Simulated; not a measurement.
## 1T-HfSSe monolayer: gap against applied field, fitted and tested on a withheld row

System: 1T-HfSSe monolayer, 1 Se, 1 Hf and 1 S in the cell. Cell as run: a = 3.675, b = 3.675, c = 21.037 Å, angles 90.0, 90.0, 120.0°, 3 atoms. From the study “1T-HfSSe monolayer in a perpendicular field”.

Method: plane-wave DFT, PBE-D3(BJ), built-in PAW; response to a field along the normal, atoms held. The program's warnings: xc potential rough in thin density. Semilocal functionals give gaps that are too small, and excitons are not included. The field series itself is without spin-orbit coupling.

The smaller of the gaps on the path and on the k-mesh, counted as 0 under 0.03 eV.

The table, with one value held back:

```csv
applied field (V/Å),gap (eV)
-0.25,0.7148
-0.03,0.7259
0,0.7274
0.03,0.7290
0.15,0.7352
0.25,?
```

Q: Fit the rows given and predict the gap at applied field = 0.25 V/Å.

**Law.** A field shifts band edges to first order where they sit on different layers and to second order through mixing, so the gap is fitted as a parabola in the field. In symbols, E_g = c0 + c1 F + c2 F², with gap in eV.

**Fit.** Least squares on 5 rows gives c0 = 0.727431, c1 = 0.051332 and c2 = 0.0032281.

```csv
applied field (V/Å),computed,fit,computed − fit
-0.25,0.7148,0.71480,0.00000
-0.03,0.7259,0.72589,0.00001
0,0.7274,0.72743,-0.00003
0.03,0.7290,0.72897,0.00003
0.15,0.7352,0.73520,0.00000
```

The linear term is 0.0513 eV per V/Å and the quadratic one 0.00323 eV per (V/Å)².

**Prediction.** At applied field = 0.25 V/Å the law predicts 0.74047 eV. The computed value is 0.7405 eV, within one unit of its last digit of the prediction. The row lies beyond the fitted rows, so this is an extrapolation. The miss is of the size of the rounding of the printed values.

Wall times in the study that this comes from, which may hold more runs than are used here (PBE-D3(BJ), HfSeS, 3 atoms, k-mesh 18×18×1, cutoff 420 eV), all on 4 threads of Intel Xeon Platinum 8175M at 2.50GHz (Skylake/Cascade Lake), shared host:

| run | runs | wall time |
| --- | --- | --- |
| SCF, bands and DOS | 2 | 23 to 24 s each |
| SCF and bands | 4 | 11 to 12 s each |

[Logs are printed without paths, hosts, clocks, repeated set-up lines and the standing remarks that a program may print on its own settings, such as how far it seeks lower states.]

[Hosts, paths, dates, database ids (printed as entryN), source tags and the programs' standing remarks are cut or masked in the printed files.]

[Maps of the electrostatic potential energy from the program leave out the sawtooth potential of an applied field or a dipole correction, so their vacuum need not be flat; planar profiles and work functions include it.]
